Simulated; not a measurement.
# N2 on Au(111), bridge start, 2x2 cell: work function, bands and core levels, part 2 of 5

Aim: how the adsorbate changes the work function, the valence spectrum and the core levels in N2 on Au(111), bridge start, 2x2 cell.

DFT, PBE, plane-wave PAW, scalar-relativistic; PAW set soft_1 (the session's first sound run).

So far, work function, upper face (eV): step 2 (the clean face) 5.26.

## Step 3: Relaxation

System of this step: Au8N. The cell holds 18 atoms: 2 N and 16 Au. Cell: a = 5.883 Å, b = 5.883 Å, c = 24.775 Å, α = 90.0°, β = 90.0°, γ = 60.0°. It derives from Au. How the cell was made: adsorbate; added: N2; site: bridge; coverage 0.25 monolayer; cell: 2x2; on one face. Regions: ad, 2 atoms (2 N); L1, 4 atoms (4 Au); L2, 4 atoms (4 Au); L3, 4 atoms (4 Au); rest, 4 atoms (4 Au). Vacuum lies along c.

Levels and vacuum steps follow bond lengths, so the atoms are relaxed first. 8 atoms are held to stand for the bulk. A dipole correction cancels the field between unlike faces.

input.yaml reads:

```yaml
crystal:
  lattice:
    - [5.8831284195, 0.0, 0.0]
    - [2.9415642097, 5.094938665, 0.0]
    - [0.0, 0.0, 24.7753313595]
  atoms:
    - { symbol: "N", position: [0.253164872, 0.0, 0.697279528] }
    - { symbol: "N", position: [0.250979697, 0.0, 0.652073271] }
    - { symbol: Au, position: [0.0, 0.0, 0.593547313] }
    - { symbol: Au, position: [0.5, 0.0, 0.593547313] }
    - { symbol: Au, position: [0.0, 0.5, 0.593547313] }
    - { symbol: Au, position: [0.5, 0.5, 0.593547313] }
    - { symbol: Au, position: [0.833333333, 0.333333333, 0.496605033] }
    - { symbol: Au, position: [0.333333333, 0.333333333, 0.496605033] }
    - { symbol: Au, position: [0.833333333, 0.833333333, 0.496605033] }
    - { symbol: Au, position: [0.333333333, 0.833333333, 0.496605033] }
    - { symbol: Au, position: [0.166666667, 0.166666667, 0.399662752] }
    - { symbol: Au, position: [0.666666667, 0.166666667, 0.399662752] }
    - { symbol: Au, position: [0.166666667, 0.666666667, 0.399662752] }
    - { symbol: Au, position: [0.666666667, 0.666666667, 0.399662752] }
    - { symbol: Au, position: [0.0, 0.0, 0.302720472] }
    - { symbol: Au, position: [0.5, 0.0, 0.302720472] }
    - { symbol: Au, position: [0.0, 0.5, 0.302720472] }
    - { symbol: Au, position: [0.5, 0.5, 0.302720472] }
kpoints:
  mp_grid: { grid: [6, 6, 1] }
scf:
  occupations: { method: fermi_dirac, width: 0.05 }
  n_extra_bands: 14
hamiltonian:
  xc: pbe
  pseudopotentials: { kind: paw, paw: { folder: soft_1 } }
output:
  forces: true
  write_potential: true
  volumetric_format: []
efield:
  axis: 3
  dipole_correction: true
relax:
  f_tol: 0.03
  max_steps: 45
  constraints: [{ sites: [10, 11, 12, 13, 14, 15, 16, 17] }]
```

Started as:

```bash
$ dft run input.yaml --threads 8 --pin off --max-ram 40960MiB --backend cuda --events-out ev --progress --plain --runs-dir out
```

Numbers of over 12 decimals in the logs are rounded to 6 here.

Log:

```text
[...]
concurrent solve slots: 7 of 8 are kept, ahead of what memory takes: no pass of the eigensolver takes more rounds on 7
[...]
Crystal: 18 atoms, lattice volume = 742.620 Å³
Basis set: ecut = 420 eV, 14459 PW (Γ), exchange–correlation on 80×80×360 points (8 copies of the dense FFT grid, shifted against one another)
Bands: 171, of which v1, the nominal top of the filled ones, is band 157 counted from 1 (156 counted from 0)
Symmetry: 1 space group operations
[...]
k-points: 20 of 36 (time reversal used)
[...]
SCF iter   1: F=—  HF=-211188.415163 eV  |F-HF|=—  |Δ(HF+E_count)|=         —  Δρ=5.26e-2  dr2=3.24e1  ethr=3.10e-3  p=-0.000 e·Å  D=-1.99e-6 V/Å  ΔV_dip=0.00 eV  dr2_dipole=1.51e0  V_vac-E_F(+/−)=4.30/4.30 eV  ⟨swp⟩=6.0  Hψ=13290  notcnv=0
[...]
SCF iter   2: F=—  HF=-211185.871680 eV  |F-HF|=—  |Δ(HF+E_count)|=    2.54e0  Δρ=3.89e-2  dr2=1.10e1  ethr=3.10e-3  p=0.126 e·Å  D=3.06e-2 V/Å  ΔV_dip=-0.76 eV  dr2_dipole=5.05e-3  V_vac-E_F(+/−)=4.43/5.19 eV  ⟨swp⟩=3.0  Hψ=8216  notcnv=0  defer=72
[...]
SCF iter   8: F=-211182.815357 eV  HF=-211182.815356 eV  |F-HF|=1.48e-6  |Δ(HF+E_count)|=   1.05e-5  Δρ=4.21e-5  dr2=1.66e-5  ethr=7.17e-9  p=0.028 e·Å  D=6.76e-3 V/Å  ΔV_dip=-0.17 eV  dr2_dipole=3.66e-6  V_vac-E_F(+/−)=4.97/5.14 eV  ⟨swp⟩=11.9  Hψ=35430  notcnv=0
SCF 1 converged in 8 iterations: F = -211182.815357 eV  dr2 = 1.66e-5
  Residual-converged pass: ⟨swp⟩=1.0  Hψ=3500  notcnv=0  max |occ|·‖R‖ = 6.9e-9 eV (tolerance 1.0e-8 eV)  dr2=1.66e-5  dr2_onsite=3.64e-7  max |Δocc| = 7.0e-11
[...]
relax step   1: F+E_penalty+E_count = -211182.81535743 eV  Δ(F+E_penalty+E_count) = +0.000e0 eV  max|allowed force component| = 1.903e0 eV/Å  Δτ_max = 0.0000 Å  (8 SCF iters, dr2 threshold 2.25e-5 eV, accepted)
[...]
SCF 2 converged in 6 iterations: F = -211183.361869 eV  dr2 = 8.20e-6
[...]
relax step   4: F+E_penalty+E_count = -211184.01132159 eV  Δ(F+E_penalty+E_count) = -3.317e-1 eV  max|allowed force component| = 4.991e-1 eV/Å  Δτ_max = 0.1949 Å  (7 SCF iters, dr2 threshold 1.00e-4 eV, accepted)
[...]
SCF 7 converged in 6 iterations: F = -211184.447459 eV  dr2 = 5.23e-6
[...]
relax step   9: F+E_penalty+E_count = -211184.57449258 eV  Δ(F+E_penalty+E_count) = -5.255e-2 eV  max|allowed force component| = 3.168e-1 eV/Å  Δτ_max = 0.2000 Å  (6 SCF iters, dr2 threshold 3.14e-5 eV, accepted)
[...]
relax step  14: F+E_penalty+E_count = -211184.64215328 eV  Δ(F+E_penalty+E_count) = -4.584e-3 eV  max|allowed force component| = 4.759e-1 eV/Å  Δτ_max = 0.0968 Å  (7 SCF iters, dr2 threshold 9.61e-6 eV, accepted)
[...]
relax step  19: F+E_penalty+E_count = -211184.65201783 eV  Δ(F+E_penalty+E_count) = -8.873e-4 eV  max|allowed force component| = 4.768e-1 eV/Å  Δτ_max = 0.1145 Å  (6 SCF iters, dr2 threshold 1.43e-5 eV, accepted)
[...]
SCF 22 converged in 7 iterations: F = -211184.650047 eV  dr2 = 5.59e-9
[...]
relax step  24: F+E_penalty+E_count = -211184.65491602 eV  Δ(F+E_penalty+E_count) = -2.520e-4 eV  max|allowed force component| = 1.601e-1 eV/Å  Δτ_max = 0.0752 Å  (8 SCF iters, dr2 threshold 1.22e-6 eV, accepted)
[...]
SCF 27 converged in 3 iterations: F = -211184.655284 eV  dr2 = 4.61e-8
[...]
--- Relaxed structure (27 steps of the walk, 24 accepted, 0 SCFs on fresh bases) ---
  F+E_penalty+E_count = -211184.65528446 eV   max|allowed force component| = 2.445e-2 eV/Å
  atoms:
    - { symbol: N, position: [0.209251, 0.090157, 0.788675] }
    - { symbol: N, position: [0.292819, -0.081883, 0.761727] }
    - { symbol: Au, position: [-3.4096987444754564e-5, 1.5931005347870716e-5, 0.592173] }
    - { symbol: Au, position: [0.500035, 1.5552136408001444e-5, 0.592172] }
    - { symbol: Au, position: [7.186524320190735e-6, 0.500001, 0.592161] }
    - { symbol: Au, position: [0.500016, 0.499983, 0.592183] }
    - { symbol: Au, position: [0.833325, 0.333345, 0.495100] }
    - { symbol: Au, position: [0.333337, 0.333346, 0.495100] }
    - { symbol: Au, position: [0.833344, 0.833322, 0.495094] }
    - { symbol: Au, position: [0.333338, 0.833331, 0.495112] }
    - { symbol: Au, position: [0.166666667, 0.166667, 0.399663] }
    - { symbol: Au, position: [0.666667, 0.166667, 0.399663] }
    - { symbol: Au, position: [0.166667, 0.666666667, 0.399663] }
    - { symbol: Au, position: [0.666667, 0.666666667, 0.399663] }
    - { symbol: Au, position: [0.0, 0.0, 0.302720472] }
    - { symbol: Au, position: [0.5, 0.0, 0.302720472] }
    - { symbol: Au, position: [0.0, 0.5, 0.302720472] }
    - { symbol: Au, position: [0.5, 0.5, 0.302720472] }
```

Run time: 30 s. Hardware: 1 × NVIDIA GB200 with 8 threads of Arm Neoverse V2, shared host; peak memory 1.6 GiB; 2 min of CPU time.

The steps of the relaxation (22 of 27):

```
step  energy less that of the first step (eV)  largest force component (eV/Å)
   1                                   0.0000                          1.9026
   2                                  -0.5465                          2.4373
   3                                  -0.8642                          2.3021
   5                                  -1.4017                          1.1235
   6                                  -1.5358                          0.5510
   7                                  -1.6321                          0.8169
   8                                  -1.7066                          0.3803
  10                                  -1.7936                          0.2165
  11                                  -1.8150                          0.2100
  12                                  -1.7985                          2.3708
  13                                  -1.8222                          0.1435
  15                                  -1.8245                          1.2833
  16                                  -1.8301                          0.3565
  17                                  -1.8328                          0.2799
  18                                  -1.8358                          0.1828
  20                                  -1.8392                          0.0129
  21                                  -1.8392                          0.0124
  22                                  -1.8347                          0.9365
  23                                  -1.8393                          0.0362
  25                                  -1.8397                          0.0992
  26                                  -1.8399                          0.0244
  27                                  -1.8399                          0.0245
```

Relaxation steps 12, 15, 22 were tried and not accepted.

The atoms that moved most (Å):

```
atom     dx      dy      dz  length
  N2  0.005  -0.417   2.717   2.749
  N1  0.007   0.459   2.264   2.310
 Au9  0.000   0.000  -0.037   0.037
 Au8  0.000   0.000  -0.037   0.037
 Au7  0.000   0.000  -0.037   0.037
Au10  0.000   0.000  -0.037   0.037
 Au5  0.000   0.000  -0.034   0.034
 Au4  0.000   0.000  -0.034   0.034
```

Final coordinates:

```cif
data_structure
_symmetry_space_group_name_H-M 'P 1'
_symmetry_Int_Tables_number 1
_cell_length_a 5.8831
_cell_length_b 5.8831
_cell_length_c 24.7753
_cell_angle_alpha 90.000
_cell_angle_beta 90.000
_cell_angle_gamma 60.000
_cell_volume 742.62
loop_
_atom_site_label
_atom_site_type_symbol
_atom_site_fract_x
_atom_site_fract_y
_atom_site_fract_z
_atom_site_occupancy
N1 N 0.20925 0.09016 0.78868 1
N2 N 0.29282 0.91812 0.76173 1
Au3 Au 0.99997 0.00002 0.59217 1
Au4 Au 0.50003 0.00002 0.59217 1
Au5 Au 0.00001 0.50000 0.59216 1
Au6 Au 0.50002 0.49998 0.59218 1
Au7 Au 0.83333 0.33335 0.49510 1
Au8 Au 0.33334 0.33335 0.49510 1
Au9 Au 0.83334 0.83332 0.49509 1
Au10 Au 0.33334 0.83333 0.49511 1
Au11 Au 0.16667 0.16667 0.39966 1
Au12 Au 0.66667 0.16667 0.39966 1
Au13 Au 0.16667 0.66667 0.39966 1
Au14 Au 0.66667 0.66667 0.39966 1
Au15 Au 0.00000 0.00000 0.30272 1
Au16 Au 0.50000 0.00000 0.30272 1
Au17 Au 0.00000 0.50000 0.30272 1
Au18 Au 0.50000 0.50000 0.30272 1
```

Numbers from this step:

- free energy: -211184.6553 eV
- energy at zero smearing: -211184.6279 eV
- smearing term TS: 0.05472 eV
- Fermi energy: 4.535 eV
- symmetry operations: 1
- work function, upper face: 5.113 eV
- work function, lower face: 5.115 eV

The relaxation ends 102 meV an atom lower, with a largest force component of 0.024 eV/Å on the free atoms. For the work function, upper face, step 2 gave 5.26 eV; this run, with 18 atoms, gives 5.11 eV (-3 %).

## Step 4: Layer-resolved bands, DOS and potential

This is the main run. States are solved along the surface zone's path and weighed by where they lie along the normal, since photoemission sees the top layers. The cell holds 4 small cells, so the bands are unfolded.

input.yaml reads:

```yaml
crystal:
  lattice:
    - [5.8831284195, 0.0, 0.0]
    - [2.9415642097, 5.094938665, 0.0]
    - [0.0, 0.0, 24.7753313595]
  atoms:
    - { symbol: "N", position: [0.2092507707, 0.0901572117, 0.7886750212] }
    - { symbol: "N", position: [0.2928188391, -0.081883327, 0.7617271532] }
    - { symbol: Au, position: [-3.4097e-05, 1.5931e-05, 0.5921734299] }
    - { symbol: Au, position: [0.5000347177, 1.55521e-05, 0.5921722123] }
    - { symbol: Au, position: [7.1865e-06, 0.5000005148, 0.5921605429] }
    - { symbol: Au, position: [0.5000160093, 0.4999826918, 0.5921834215] }
    - { symbol: Au, position: [0.833325002, 0.3333452483, 0.4950998565] }
    - { symbol: Au, position: [0.3333374291, 0.3333459684, 0.4950996147] }
    - { symbol: Au, position: [0.8333440772, 0.8333216152, 0.4950936292] }
    - { symbol: Au, position: [0.3333381438, 0.8333312242, 0.4951115952] }
    - { symbol: Au, position: [0.166666667, 0.166666667, 0.399662752] }
    - { symbol: Au, position: [0.666666667, 0.166666667, 0.399662752] }
    - { symbol: Au, position: [0.166666667, 0.666666667, 0.399662752] }
    - { symbol: Au, position: [0.666666667, 0.666666667, 0.399662752] }
    - { symbol: Au, position: [0.0, 0.0, 0.302720472] }
    - { symbol: Au, position: [0.5, 0.0, 0.302720472] }
    - { symbol: Au, position: [0.0, 0.5, 0.302720472] }
    - { symbol: Au, position: [0.5, 0.5, 0.302720472] }
kpoints:
  mp_grid: { grid: [6, 6, 1] }
scf:
  occupations: { method: fermi_dirac, width: 0.05 }
  n_extra_bands: 24
hamiltonian:
  xc: pbe
  pseudopotentials: { kind: paw, paw: { folder: soft_1 } }
output:
  forces: true
  write_potential: true
  volumetric_format: []
  dos:
    projected:
      site_lists:
        adsorbate: [0, 1]
        layer_1: [2, 3, 4, 5]
        layer_2: [6, 7, 8, 9]
        layer_3: [10, 11, 12, 13]
        other_layers: [14, 15, 16, 17]
    de: 0.05
    e_range: [-30, 12]
    method: { smearing: { sigma: 0.15, scheme: gaussian } }
  eigenstates:
    kpoints:
      - [0.33333333, -0.33333333, 0.0]
      - [0.25, -0.375, 0.0]
      - [0.16666667, -0.41666667, 0.0]
      - [0.08333333, -0.45833333, 0.0]
      - [0.0, 0.5, 0.0]
      - [-0.08333333, 0.45833333, 0.0]
      # [... 29 more points ...]
      - [0.25, 0.5, 0.0]
      - [0.29166667, -0.41666667, 0.0]
    e_range: [-8.0, 4.0]
    unfold:
      supercell_matrix: [[2, 0, 0], [0, 2, 0], [0, 0, 1]]
      layers:
        axis: 3
        edges: [0.14127, 0.423524, 0.423624, 0.574614, 0.574714, 0.950124]
efield:
  axis: 3
  dipole_correction: true
```

Log:

```text
[...]
Crystal: 18 atoms, lattice volume = 742.620 Å³
Basis set: ecut = 420 eV, 14459 PW (Γ), exchange–correlation on 80×80×360 points (8 copies of the dense FFT grid, shifted against one another)
Bands: 181, of which v1, the nominal top of the filled ones, is band 157 counted from 1 (156 counted from 0)
Symmetry: 1 space group operations
[...]
k-points: 20 of 36 (time reversal used)
[...]
SCF iter   1: F=—  HF=-211189.174118 eV  |F-HF|=—  |Δ(HF+E_count)|=         —  Δρ=4.55e-2  dr2=1.62e1  ethr=3.10e-3  p=-0.000 e·Å  D=-1.98e-6 V/Å  ΔV_dip=0.00 eV  dr2_dipole=3.01e-3  V_vac-E_F(+/−)=4.21/4.21 eV  ⟨swp⟩=6.2  Hψ=13793  notcnv=0  defer=40
[...]
SCF iter   6: F=—  HF=-211184.648935 eV  |F-HF|=—  |Δ(HF+E_count)|=   5.87e-3  Δρ=4.54e-4  dr2=9.61e-4  ethr=5.09e-6  p=0.001 e·Å  D=3.06e-4 V/Å  ΔV_dip=-0.01 eV  dr2_dipole=2.44e-5  V_vac-E_F(+/−)=5.11/5.12 eV  ⟨swp⟩=2.3  Hψ=6195  notcnv=0  defer=252
[...]
SCF iter   8: F=—  HF=-211184.650056 eV  |F-HF|=—  |Δ(HF+E_count)|=   4.93e-3  Δρ=3.25e-5  dr2=7.46e-6  ethr=5.87e-8  p=0.000 e·Å  D=8.28e-5 V/Å  ΔV_dip=-0.00 eV  dr2_dipole=1.15e-8  V_vac-E_F(+/−)=5.11/5.12 eV  ⟨swp⟩=2.0  Hψ=5227  notcnv=0  defer=252
[...]
SCF 1 converged in 10 iterations: F = -211184.655284 eV  dr2 = 6.48e-8
[...]
SCF converged after 10 iterations
[...]
```

Run time: 6.1 s. Hardware: 1 × NVIDIA GB200 with 8 threads; peak memory 3.7 GiB; 28 s of CPU time.

Numbers from this step:

```
share of occupied states in no projected shell : 0.0121 of the occupied states in the window
DOS at the Fermi level                         : 6.995 states/eV/cell
work function, upper face                      : 5.112 eV
```

A(k,E), total over k along the path and E. Zero: Fermi level.

Ten even steps from '0' (0.0 eV⁻¹) to '9' (11.5 eV⁻¹), each cell a mean:
```
331010011000000001000111100233
101000000000000000000000001112
010000000000000000001010021210
001100000000000000010002222000
000010100010000000000011110000
001100000001110001000000100000
000100000100000010000001000000
000010000010000100001010000000
000011110001110000000100000000
001112001000000011001334310000
443334522233433321237866665444
222222464445444334576332344322
444333344544554545542111224434
334433446432222355543333321343
543454346899999986544211124445
233445543455665443322333321232
555555443100000122222222223655
444322331000000001332111234344
001222102200000122223444333200
000011121133223212223333321000
000000100100110010010000000000
000000010011011001000000000000
```
Columns: k along the path (Å⁻¹) from 0 to 3.37; rows upwards: E (eV) from -7.7 to 3.18.

A(k,E), top over k along the path and E. Zero: Fermi level.

Values in eV⁻¹, 12 rows by 16 columns, each cell a mean:
```
0.95 0.64 0.59 0.55 0.63 0.50 0.47 0.49 0.49 0.60 0.48 0.64 0.56 0.58 0.92 0.98
0.12 0.22 0.16 0.08 0.12 0.09 0.01 0.02 0.20 0.02 0.14 0.06 0.19 0.50 0.30 0.07
0.03 0.24 0.16 0.17 0.05 0.17 0.08 0.18 0.07 0.16 0.11 0.16 0.38 0.26 0.04 0.01
0.01 0.13 0.29 0.05 0.24 0.13 0.21 0.11 0.26 0.14 0.09 0.19 0.25 0.05 0.01 0.01
0.02 0.02 0.30 0.21 0.06 0.22 0.33 0.31 0.10 0.12 0.17 0.27 0.08 0.04 0.02 0.02
0.49 0.52 0.62 0.72 0.38 0.41 0.56 0.50 0.46 0.38 0.72 1.45 1.36 1.06 0.61 0.49
0.74 0.75 0.76 1.12 1.49 1.39 1.18 1.25 1.28 1.56 1.62 0.72 0.69 1.04 1.12 0.77
1.70 1.63 1.19 0.84 1.23 1.62 1.76 1.76 1.60 1.44 0.96 0.59 0.51 0.54 1.07 1.74
0.81 0.89 1.23 1.52 1.06 0.73 0.57 0.61 0.82 0.70 0.57 0.48 0.46 0.47 0.69 0.79
0.55 0.58 0.57 0.61 0.61 0.39 0.39 0.39 0.41 0.80 0.91 1.07 1.10 1.11 0.85 0.56
0.51 0.52 0.56 0.61 0.71 0.92 0.83 0.90 0.87 0.69 0.67 0.70 0.71 0.65 0.55 0.51
0.03 0.03 0.03 0.06 0.11 0.22 0.24 0.23 0.19 0.08 0.05 0.03 0.03 0.03 0.03 0.03
```
Columns: k along the path (Å⁻¹) from 0 to 3.37; rows upwards: E (eV) from -7.7 to 3.18.

A(k,E), middle over k along the path and E. Zero: Fermi level.

Ten even steps from '0' (0.0 eV⁻¹) to '9' (3.7 eV⁻¹), each cell a mean:
```
330000000000000000000000000113
201000000000000000000000001123
010000000000000000001010021310
001000000000000000010002223000
000000100010000000000002220000
001100000000010001000000100000
000100000000000010000001000000
000010000000000000001010000000
000010110000000000100100000000
001111001000000012101222211000
554345422334444432226877765555
122212343333333333465322233321
544333333456665534431111223245
112333456322222245433333331221
222222346998778986655422235432
333444334578987654432333332233
777666554100000123211111123667
886433431000000002332110124478
001343102200000122234444455310
000002010122122201123455420000
000000200100100010110000000000
000000021011011002100000000000
```
Columns: k along the path (Å⁻¹) from 0 to 3.37; rows upwards: E (eV) from -7.7 to 3.18.

A(k,E), bottom over k along the path and E. Zero: Fermi level.

Ten even steps from '_' (0.0 eV⁻¹) to '@' (5.5 eV⁻¹), each cell a mean:
```
::::__________________________________________________::::::
..__..______________________________________________......::
__..______________________________________________::..::..__
____..________________________________..______::::::::______
____________..______________________________........________
____....______________......______..____________..__________
______..__________..____________..____________..____________
________..__________..________..____________..______________
________......________......______________..________________
____......::____..______________....____..--====--..________
====------==++::..::----==------::..::--%%%%**++****++======
::::::::::::==**======++======----==++##**----::--====--::::
======--------====++====++====++==++++==::........::====--==
----====----====**==--::::::::--++++++==--------::::..--==--
++======++==--==++%%@@@@@@@@@@@@%%**====--::......::======++
::------==++++==--====++++++++==------::::::::--::::..::--::
++++++++++======::..____________..::::..............--++++++
------::::::::::..________________..::--::......::----::----
______..::....__..::__________..::....::------==----::..____
______________..__..::::..::::::__......::::::::::..________
____________..____..____....____..__________________________
____________________....__....____..________________________
```
Columns: k along the path (Å⁻¹) from 0 to 3.37; rows upwards: E (eV) from -7.7 to 3.18.

(Continued in part 3 of 5.)

[Logs are printed without paths, hosts, clocks, repeated set-up lines and the standing remarks that a program may print on its own settings, such as how far it seeks lower states.]

[Hosts, paths, dates, database ids (printed as entryN), source tags and the programs' standing remarks are cut or masked in the printed files.]

[Maps of the electrostatic potential energy from the program leave out the sawtooth potential of an applied field or a dipole correction, so their vacuum need not be flat; work functions include it.]
